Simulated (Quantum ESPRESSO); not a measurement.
# MnI2: which magnetic order is lowest

Does MnI2 prefer parallel or opposed moments, or none?

Calculated with Quantum ESPRESSO 7.5; LDA with U = 5 eV on Mn d (ortho-atomic projectors); plane waves with GBRV 1.5 LDA potentials, no spin-orbit coupling.

The database entry behind the starting cell has ideal inner coordinates that were not refined, so it need not match the best structure at ambient conditions.

## Step 1: Set-up

Symmetry: P-3m1, No. 164, trigonal system. The conventional cell has a = 4.160 Å, b = 4.160 Å, c = 6.820 Å, α = 90.00°, β = 90.00°, γ = 120.00°. Mn has 6 I at 2.95 Å nearest. Nearest to I lie 3 Mn at 2.95 Å. Farther neighbours and most contacts between anions are not listed.

The cell comes from the Crystallography Open Database.

## Step 2: Run 1, typed as ferro +

The signs are those of the starting moments on the seeded atoms, the atoms that are given a moment.

The input, pw.in:

```
&CONTROL
  calculation = 'scf'
  prefix = 'pwscf'
  outdir = './tmp'
  pseudo_dir = './pseudo'
  disk_io = 'nowf'
/
&SYSTEM
  ibrav = 0
  nat = 3
  ntyp = 2
  ecutwfc = 40
  ecutrho = 280
  nbnd = 24
  occupations = 'smearing'
  smearing = 'fd'
  degauss = 0.00367493
  nspin = 2
  starting_magnetization(1) = 0.3
  starting_magnetization(2) = 0
/
&ELECTRONS
  conv_thr = 6d-09
  electron_maxstep = 150
  mixing_beta = 0.3
/
ATOMIC_SPECIES
Mn     54.9380 mn_lda_v1.5.uspp.F.UPF
I     126.9045 i_lda_v1.uspp.F.UPF
CELL_PARAMETERS angstrom
   4.1600000000    0.0000000000    0.0000000000
  -2.0800000000    3.6026656797    0.0000000000
   0.0000000000    0.0000000000    6.8200000000
ATOMIC_POSITIONS crystal
Mn      0.0000000000    0.0000000000    0.0000000000
I       0.3333333333    0.6666666667    0.2500000000
I       0.6666666667    0.3333333333    0.7500000000
K_POINTS automatic
6 6 6 0 0 0
HUBBARD {ortho-atomic}
U Mn-3d 5.0000
```

Started as:

```console
> OMP_NUM_THREADS=1 mpirun -n 2 pw.x -nk 2 -in pw.in > pw.out
```

The program printed:

```text
Program PWSCF v.7.5 starts

     Message from routine setup:
     using ibrav=0 with symmetry is DISCOURAGED, use correct ibrav instead

     K-points division:     npool     =       2
     Subspace diagonalization in iterative solution of the eigenvalue problem:

     G-vector sticks info
     --------------------
     sticks:   dense  smooth     PW     G-vecs:    dense   smooth      PW
     Sum        1189     673    199                54465    23619    3863

     Using Slab Decomposition

     bravais-lattice index     =            0
     lattice parameter (alat)  =       7.8613  a.u.
     unit-cell volume          =     689.7604 (a.u.)^3
     number of atoms/cell      =            3
     number of atomic types    =            2
     number of electrons       =        29.00
     number of Kohn-Sham states=           24
     kinetic-energy cutoff     =      40.0000  Ry
     charge density cutoff     =     280.0000  Ry
     scf convergence threshold =      6.0E-09
     mixing beta               =       0.3000
     number of iterations used =            8  plain     mixing
     Exchange-correlation= SLA  PZ   NOGX NOGC
                           (   1   1   0   0   0   0   0)
     Hubbard projectors: ortho-atomic
     Hubbard parameters of DFT+U (Dudarev formulation) in eV:
     U(Mn-3d) =  5.0000

     Internal variables: lda_plus_u =T, lda_plus_u_kind = 0

     Internal variables: orbital_resolved =F, hub_pot_fix =F, apply_U = F

     celldm(1)=   7.861261  celldm(2)=   0.000000  celldm(3)=   0.000000
     celldm(4)=   0.000000  celldm(5)=   0.000000  celldm(6)=   0.000000

     crystal axes: (cart. coord. in units of alat)
               a(1) = (   1.000000   0.000000   0.000000 )
               a(2) = (  -0.500000   0.866025   0.000000 )
               a(3) = (   0.000000   0.000000   1.639423 )

     reciprocal axes: (cart. coord. in units 2 pi/alat)
               b(1) = (  1.000000  0.577350 -0.000000 )
               b(2) = (  0.000000  1.154701  0.000000 )
               b(3) = (  0.000000 -0.000000  0.609971 )

     PseudoPot. # 1 for Mn read from file:
     mn_lda_v1.5.uspp.F.UPF
     Pseudo is Ultrasoft + core correction, Zval = 15.0
     Generated by new atomic code, or converted to UPF format
     Using radial grid of  859 points,  6 beta functions with:
                l(1) =   0
                l(2) =   0
                l(3) =   1
                l(4) =   1
                l(5) =   2
                l(6) =   2
     Q(r) pseudized with  8 coefficients,  rinner =    0.950   0.950   0.950
                                                       0.950   0.950

     PseudoPot. # 2 for I  read from file:
     i_lda_v1.uspp.F.UPF
     Pseudo is Ultrasoft + core correction, Zval =  7.0
     Generated by new atomic code, or converted to UPF format
     Using radial grid of  893 points,  6 beta functions with:
                l(1) =   0
                l(2) =   0
                l(3) =   1
                l(4) =   1
                l(5) =   2
                l(6) =   2
     Q(r) pseudized with  8 coefficients,  rinner =    1.500   1.500   1.500
                                                       1.500   1.500

     atomic species   valence    mass     pseudopotential
     Mn               15.00    54.93800     Mn( 1.00)
     I                 7.00   126.90450     I ( 1.00)

     Starting magnetic structure
     atomic species   magnetization
     Mn              0.300
     I               0.000

     12 Sym. Ops., with inversion, found

   Cartesian axes

     site n.     atom                  positions (alat units)
         1        Mn     tau(   1) = (   0.0000000   0.0000000   0.0000000  )
         2        I      tau(   2) = (  -0.0000000   0.5773503   0.4098558  )
         3        I      tau(   3) = (   0.5000000   0.2886751   1.2295673  )

     number of k points=    34  Fermi-Dirac smearing, width (Ry)=  0.0037
                       cart. coord. in units 2pi/alat
        k(    1) = (   0.0000000   0.0000000   0.0000000), wk =   0.0046296
        k(    2) = (   0.0000000   0.0000000   0.1016618), wk =   0.0092593
        k(    3) = (   0.0000000   0.0000000   0.2033236), wk =   0.0092593
        k(    4) = (   0.0000000   0.0000000  -0.3049853), wk =   0.0046296
        k(    5) = (   0.0000000   0.1924501   0.0000000), wk =   0.0277778
        [... 29 further k-points ...]

     Dense  grid:    54465 G-vectors     FFT dimensions: (  45,  45,  72)

     Smooth grid:    23619 G-vectors     FFT dimensions: (  32,  32,  54)

     Check: negative core charge=   -0.000014
     Generating pointlists ...
     new r_m :   0.2921 (alat units)  2.2960 (a.u.) for type    1
     new r_m :   0.2921 (alat units)  2.2960 (a.u.) for type    2

     Initial potential from superposition of free atoms

     starting charge      28.4997, renormalised to      29.0000

     STARTING HUBBARD OCCUPATIONS:

     =================== HUBBARD OCCUPATIONS ===================
     ------------------------ ATOM    1 ------------------------
     Tr[ns(  1)] (up, down, total) =   5.00000  0.00000  5.00000
     Atomic magnetic moment for atom   1 =   5.00000
     [... lines left out ...]
     Number of occupied Hubbard levels =    5.0000

     Atomic wfc used for Hubbard projectors are orthogonalized

     Starting wfcs are   21 randomized atomic wfcs +    3 random wfcs

     Self-consistent Calculation

     iteration #  1     ecut=    40.00 Ry     beta= 0.30
     Davidson diagonalization with overlap
     ethr =  1.00E-02,  avg # of iterations =  5.2

     =================== HUBBARD OCCUPATIONS ===================
     ------------------------ ATOM    1 ------------------------
     Tr[ns(  1)] (up, down, total) =   4.96511  0.13784  5.10295
     Atomic magnetic moment for atom   1 =   4.82727
     [... lines left out ...]
     Number of occupied Hubbard levels =    5.1030

     Threshold (ethr) on eigenvalues was too large:
     Diagonalizing with lowered threshold

     Davidson diagonalization with overlap
     ethr =  6.40E-04,  avg # of iterations =  1.5

     total energy              =    -340.51820244 Ry
     estimated scf accuracy    <       0.20292172 Ry

     total magnetization       =     5.00 Bohr mag/cell
     absolute magnetization    =     5.00 Bohr mag/cell

     iteration #  2     ecut=    40.00 Ry     beta= 0.30
     Davidson diagonalization with overlap
     ethr =  7.00E-04,  avg # of iterations =  2.0

     total energy              =    -340.54901103 Ry
     estimated scf accuracy    <       0.02425354 Ry

     total magnetization       =     5.00 Bohr mag/cell
     absolute magnetization    =     5.00 Bohr mag/cell

     iteration #  3     ecut=    40.00 Ry     beta= 0.30
     Davidson diagonalization with overlap
     ethr =  8.36E-05,  avg # of iterations =  3.0

     negative rho (up, down):  0.000E+00 4.650E-06

     total energy              =    -340.55344324 Ry
     estimated scf accuracy    <       0.00782370 Ry

     total magnetization       =     5.00 Bohr mag/cell
     absolute magnetization    =     5.00 Bohr mag/cell

     [... further iterations left out ...]

     iteration #  7     ecut=    40.00 Ry     beta= 0.30
     Davidson diagonalization with overlap
     ethr =  1.64E-07,  avg # of iterations =  2.3

     negative rho (up, down):  0.000E+00 4.932E-04

     total energy              =    -340.55488831 Ry
     estimated scf accuracy    <       0.00000090 Ry

     total magnetization       =     5.00 Bohr mag/cell
     absolute magnetization    =     5.00 Bohr mag/cell

     iteration #  8     ecut=    40.00 Ry     beta= 0.30
     Davidson diagonalization with overlap
     ethr =  3.10E-09,  avg # of iterations =  3.1

     negative rho (up, down):  0.000E+00 4.932E-04

     total energy              =    -340.55488874 Ry
     estimated scf accuracy    <       0.00000011 Ry

     total magnetization       =     5.00 Bohr mag/cell
     absolute magnetization    =     5.00 Bohr mag/cell

     iteration #  9     ecut=    40.00 Ry     beta= 0.30
     Davidson diagonalization with overlap
     ethr =  3.95E-10,  avg # of iterations =  2.8

     negative rho (up, down):  0.000E+00 4.931E-04

     total energy              =    -340.55488873 Ry
     estimated scf accuracy    <       0.00000027 Ry

     total magnetization       =     5.00 Bohr mag/cell
     absolute magnetization    =     5.00 Bohr mag/cell

     iteration # 10     ecut=    40.00 Ry     beta= 0.30
     Davidson diagonalization with overlap
     ethr =  3.95E-10,  avg # of iterations =  2.5

     negative rho (up, down):  0.000E+00 4.928E-04

     Magnetic moment per site  (integrated on atomic sphere of radius R)
     atom   1 (R=0.292)  charge= 13.5403  magn=  4.6550
     atom   2 (R=0.292)  charge=  4.7303  magn=  0.0394
     atom   3 (R=0.292)  charge=  4.7303  magn=  0.0394

     End of self-consistent calculation

     =================== HUBBARD OCCUPATIONS ===================
     ------------------------ ATOM    1 ------------------------
     Tr[ns(  1)] (up, down, total) =   4.99175  0.23150  5.22324
     Atomic magnetic moment for atom   1 =   4.76025
     [... lines left out ...]
     Number of occupied Hubbard levels =    5.2232

     [... lines left out ...]
     the Fermi energy is     5.3030 ev

!    total energy              =    -340.55488877 Ry
     estimated scf accuracy    <          5.7E-09 Ry
     smearing contrib. (-TS)   =      -0.00000000 Ry
     internal energy E=F+TS    =    -340.55488877 Ry

     The total energy is F=E-TS. E is the sum of the following terms:
     one-electron contribution =    -204.61961912 Ry
     hartree contribution      =     110.04522873 Ry
     xc contribution           =    -121.18592239 Ry
     ewald contribution        =    -124.83529634 Ry
     Hubbard energy            =       0.04072034 Ry

     total magnetization       =     5.00 Bohr mag/cell
     absolute magnetization    =     5.00 Bohr mag/cell

     convergence has been achieved in  10 iterations

=------------------------------------------------------------------------------=
   JOB DONE.
=------------------------------------------------------------------------------=
```

Run time: 35 s. Hardware: 2 MPI ranks of Arm Neoverse V2, shared host; peak memory 0.41 GiB; 69 s of CPU time.

Spin moment in the atom's sphere by atom:

```tsv
atom	spin moment in the atom's sphere (μB)
Mn1	4.66
I2	0.04
I3	0.04
```

Read from the output:

```
smearing term TS       : 4.98e-11 eV
magnetization          : 5 μB
absolute magnetization : 5 μB
final state            : ferromagnetic
```

Spin density in the ac plane at fractional y = 0.000, with atoms of Mn within 0.2 Å of it.

Values in e/Å³, 22 rows by 14 columns, each cell a mean:
```
5.5 2.6 0.6 0.2 0.0 0.0 0.0 0.0 0.0 0.0 0.1 0.4 1.7 4.8
1.8 0.9 0.3 0.1 0.0 0.0 0.0 0.0 0.0 0.0 0.1 0.2 0.6 1.5
0.3 0.2 0.1 0.0 0.0 0.0 0.0 0.0 0.0 0.0 0.0 0.1 0.2 0.3
0.1 0.1 0.0 0.0 0.0 0.0 0.0 0.0 0.0 0.0 0.0 0.0 0.0 0.1
0.0 0.0 0.0 0.0 0.0 0.0 0.0 0.0 0.0 0.0 0.0 0.0 0.0 0.0
0.0 0.0 0.0 0.0 0.0 0.0 0.0 0.0 0.0 0.0 0.0 0.0 0.0 0.0
0.0 0.0 0.0 0.0 0.0 0.0 0.0 0.0 0.0 0.0 0.0 0.0 0.0 0.0
0.0 0.0 0.0 0.0 0.0 0.0 0.0 0.0 0.0 0.0 0.0 0.0 0.0 0.0
0.0 0.0 0.0 0.0 0.0 0.0 0.0 0.0 0.0 0.0 0.0 0.0 0.0 0.0
0.0 0.0 0.0 0.0 0.0 0.0 0.0 0.0 0.0 0.0 0.0 0.0 0.0 0.0
0.0 0.0 0.0 0.0 0.0 0.0 0.0 0.0 0.0 0.0 0.0 0.0 0.0 0.0
0.0 0.0 0.0 0.0 0.0 0.0 0.0 0.0 0.0 0.0 0.0 0.0 0.0 0.0
0.0 0.0 0.0 0.0 0.0 0.0 0.0 0.0 0.0 0.0 0.0 0.0 0.0 0.0
0.0 0.0 0.0 0.0 0.0 0.0 0.0 0.0 0.0 0.0 0.0 0.0 0.0 0.0
0.0 0.0 0.0 0.0 0.0 0.0 0.0 0.0 0.0 0.0 0.0 0.0 0.0 0.0
0.0 0.0 0.0 0.0 0.0 0.0 0.0 0.0 0.0 0.0 0.0 0.0 0.0 0.0
0.0 0.0 0.0 0.0 0.0 0.0 0.0 0.0 0.0 0.0 0.0 0.0 0.0 0.0
0.0 0.0 0.0 0.0 0.0 0.0 0.0 0.0 0.0 0.0 0.0 0.0 0.0 0.0
0.2 0.1 0.1 0.0 0.0 0.0 0.0 0.0 0.0 0.0 0.0 0.0 0.1 0.2
0.9 0.5 0.2 0.1 0.0 0.0 0.0 0.0 0.0 0.0 0.0 0.1 0.4 0.8
4.0 1.9 0.5 0.1 0.0 0.0 0.0 0.0 0.0 0.0 0.1 0.3 1.3 3.5
6.9 3.6 0.8 0.2 0.0 0.0 0.0 0.0 0.0 0.0 0.1 0.5 2.3 6.3
```
Columns run along a (4.2 Å), rows up along c (6.8 Å). Atoms in or near the plane, at fractional coordinates: Mn at (0.00, 0.00).

Valence density in the ac plane at fractional y = 0.000, with atoms of Mn within 0.2 Å of it. It is the smooth field of the valence electrons, not physical close to the nuclei.

Ten steps, logarithmic in the rise over the least value, from '0' (0 e/Å³) to '9' (17 e/Å³), each cell a mean:
```
98521000011379
76311111111257
32111111111123
11111122111111
00011222211100
00011222211000
00001122111000
00000111110000
00000001000000
00000000000000
00000000000000
00000000000000
00000000000000
00000111100000
00001111110000
00011122211000
00011222211000
11111122211111
21111111111112
54211111111235
97421000011369
99521000011489
```
Columns run along a (4.2 Å), rows up along c (6.8 Å). Atoms in or near the plane, at fractional coordinates: Mn at (0.00, 0.00).

[end of part 1 of 3]

[Logs and program files are shortened in this print: banners, set-up blocks, solver, clock and traceback lines can be left out without a mark of their own.]

[Logs are printed without paths, hosts, clocks, repeated set-up lines and the standing remarks that a program may print on its own settings, such as how far it seeks lower states.]

[Hosts, paths, dates, database ids (printed as entryN), source tags and the programs' standing remarks are cut or masked in the printed files.]

[Where a cell is said to come from a database of computed structures, the database is the Materials Project.]
